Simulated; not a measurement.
Records of electronic-structure calculations.

```
! title: Graphene on MoSe2: bands of a van der Waals stack
! method: DFT, PBEsol, plane-wave PAW, default files, scalar-relativistic
! program: unnamed code
! settings of one run: cutoff 420 eV, 6×6×1 k-mesh, Fermi-Dirac occupations, smearing width 0.05 eV, photon energies (21.2, 100, 250, 1486.7, 8047.8) eV, gaussian fwhm 0.45 eV, lorentzian fwhm at zero 0.1 eV, sample temperature 77 K, light unpolarised, analyser angle 60 deg from the beam (unpolarised) or the polarisation (linear), emission gaussian fwhm 0.5 eV, emission angle 60 deg from the normal, DOS method Gaussian, spectral half width 0.05 eV, supercell matrix ([3, 1, 0], [-1, 2, 0], [0, 0, 1]), paw, dipole on
! cost: 2 runs, 4.5 min in all on 8 threads of Arm Neoverse V1, shared host (the runs of this entry)
! notes: The program’s warnings: gradients without spin orbit and xc potential rough in thin density. The Mo 4d share drops to 1 % at 100 eV: its radial node makes the dipole matrix element pass through a Cooper minimum near there.
! least gap of the main run, on its meshes and path: under 0.05 eV or none
! work function, upper face: 4.39 eV
! strongest listed peak within 13 eV of the zero, at 1486.7 eV: 2.4 eV binding, mostly Se 4p
! strongest listed peak within 13 eV of the zero, at 21.2 eV: 5.6 eV binding, mostly C 2p
! Mo 4d centre of the filled part: -3.76 eV (5.3 states an atom)
CELL_PARAMETERS angstrom
6.54098 0.00000 0.00000
-3.27049 5.66466 0.00000
0.00000 0.00000 20.57554
ATOMIC_POSITIONS crystal
C 0.19050 0.23816 0.66082
C 0.33333 0.66667 0.66128
C 0.47620 0.09527 0.66113
C 0.61906 0.52380 0.66113
C 0.76184 0.95234 0.66082
C 0.90473 0.38094 0.66113
C 0.04766 0.80950 0.66082
C 0.23816 0.04769 0.66082
C 0.38092 0.47620 0.66120
C 0.52380 0.90472 0.66120
C 0.66667 0.33333 0.66110
C 0.80953 0.76184 0.66082
C 0.95231 0.19047 0.66082
C 0.09528 0.61908 0.66120
Se 0.00000 0.00000 0.49776
Se 0.99981 0.49995 0.49759
Se 0.50014 0.00019 0.49759
Se 0.50005 0.49986 0.49759
Mo 0.16662 0.33322 0.41716
Mo 0.16660 0.83338 0.41716
Mo 0.66667 0.33333 0.41707
Mo 0.66678 0.83340 0.41716
Se 0.00000 0.00000 0.33655
Se 0.00009 0.50005 0.33654
Se 0.49996 0.99991 0.33654
Se 0.49995 0.50004 0.33654
```

[Logs are printed without paths, hosts, clocks, repeated set-up lines and the standing remarks that a program may print on its own settings, such as how far it seeks lower states.]

[Hosts, paths, dates, database ids (printed as entryN), source tags and the programs' standing remarks are cut or masked in the printed files.]

[Maps of the electrostatic potential energy from the program leave out the sawtooth potential of an applied field or a dipole correction, so their vacuum need not be flat; work functions include it.]
